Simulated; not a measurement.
Computed results, one entry a study.

```
! title: W2NS2 MXene monolayer in a perpendicular field
! method: plane-wave DFT, PBEsol-D3(BJ), built-in PAW (and 1 further level or step)
! program: unnamed code
! settings of one run: cutoff 420 eV, 18×18×1 k-mesh, smearing width 0.05 eV, 1 layers, stack W2NS2 MXene monolayer
! cost: 9 runs, 2 min in all on 4 threads of Intel Xeon Platinum 8488C (Sapphire Rapids), shared host (the runs of this entry)
! notes: The program’s warnings: xc potential rough in thin density. The first relaxation ran with spin and lost its moment, and the later runs have none; other magnetic states were not tried. Spin-orbit coupling is left out, which matters for the bands of elements this heavy. The MXene’s terminations sit over the metal atoms of its far layer; the site over carbon or nitrogen, which some compounds prefer, was not run.
! gap without field: none
! work function, upper face: 5.00 eV
! equivalent conductor thickness, atoms held: 8.27 Å
CELL_PARAMETERS angstrom
2.95089 0.00000 0.00000
-1.47545 2.55555 0.00000
0.00000 0.00000 24.14120
ATOMIC_POSITIONS crystal
S 0.33333 0.66667 0.37281
W 0.66667 0.33333 0.44173
N 0.00000 0.00000 0.50000
W 0.33333 0.66667 0.55827
S 0.66667 0.33333 0.62719
```

```
! title: Ti2COS MXene bilayer (AA) in a perpendicular field
! method: plane-wave DFT, LDA, built-in PAW (and 1 further level or step)
! program: unnamed code
! settings of one run: cutoff 420 eV, 18×18×1 k-mesh, smearing width 0.05 eV, 2 layers, stack Ti2COS MXene bilayer (AA)
! cost: 8 runs, 6.6 min in all on 4 threads of Intel Xeon Platinum 8488C (Sapphire Rapids), shared host (the runs of this entry)
! notes: The program’s warnings: xc potential rough in thin density. There is no gap over 0.03 eV, with or without the field. The first relaxation ran with spin and lost its moment, and the later runs have none; other magnetic states were not tried. The MXene’s terminations sit over the metal atoms of its far layer; the site over carbon or nitrogen, which some compounds prefer, was not run.
! gap without field: none
! work function, upper face: 5.78 eV
! step between the vacuum levels: -0.360 eV
! equivalent conductor thickness, atoms held: 14.1 Å
CELL_PARAMETERS angstrom
3.04600 0.00000 0.00000
-1.52300 2.63791 0.00000
0.00000 0.00000 30.56596
ATOMIC_POSITIONS crystal
S 0.33333 0.66667 0.29445
Ti 0.66667 0.33333 0.34641
C 0.00000 0.00000 0.38450
Ti 0.33333 0.66667 0.42748
O 0.66667 0.33333 0.45499
S 0.33333 0.66667 0.54469
Ti 0.66667 0.33333 0.59653
C 0.00000 0.00000 0.63478
Ti 0.33333 0.66667 0.67750
O 0.66667 0.33333 0.70555
```

```
! title: Ti2CF2 MXene monolayer in a perpendicular field
! method: plane-wave DFT, PBE-D3(BJ), built-in PAW (and 2 further levels or steps)
! program: unnamed code
! settings of one run: cutoff 420 eV, 18×18×1 k-mesh, smearing width 0.02585 eV, 1 layers, stack Ti2CF2 MXene monolayer
! cost: 11 runs, 2.1 min in all on 4 threads of Intel Xeon Platinum 8488C (Sapphire Rapids), shared host (the runs of this entry)
! notes: The program’s warnings: xc potential rough in thin density. There is no gap over 0.03 eV, with or without the field. The first relaxation ran with spin and lost its moment, and the later runs have none; other magnetic states were not tried. The MXene’s terminations sit over the metal atoms of its far layer; the site over carbon or nitrogen, which some compounds prefer, was not run.
! gap without field: none
! work function, upper face: 4.79 eV
! equivalent conductor thickness, atoms held: 5.04 Å
! equivalent conductor thickness, atoms relaxed: 5.56 Å
CELL_PARAMETERS angstrom
3.02971 0.00000 0.00000
-1.51486 2.62381 0.00000
0.00000 0.00000 22.78974
ATOMIC_POSITIONS crystal
F 0.33333 0.66667 0.39491
Ti 0.66667 0.33333 0.45001
C 0.00000 0.00000 0.50000
Ti 0.33333 0.66667 0.54999
F 0.66667 0.33333 0.60509
```

[Logs are printed without paths, hosts, clocks, repeated set-up lines and the standing remarks that a program may print on its own settings, such as how far it seeks lower states.]

[Hosts, paths, dates, database ids (printed as entryN), source tags and the programs' standing remarks are cut or masked in the printed files.]

[Maps of the electrostatic potential energy from the program leave out the sawtooth potential of an applied field or a dipole correction, so their vacuum need not be flat; planar profiles and work functions include it.]
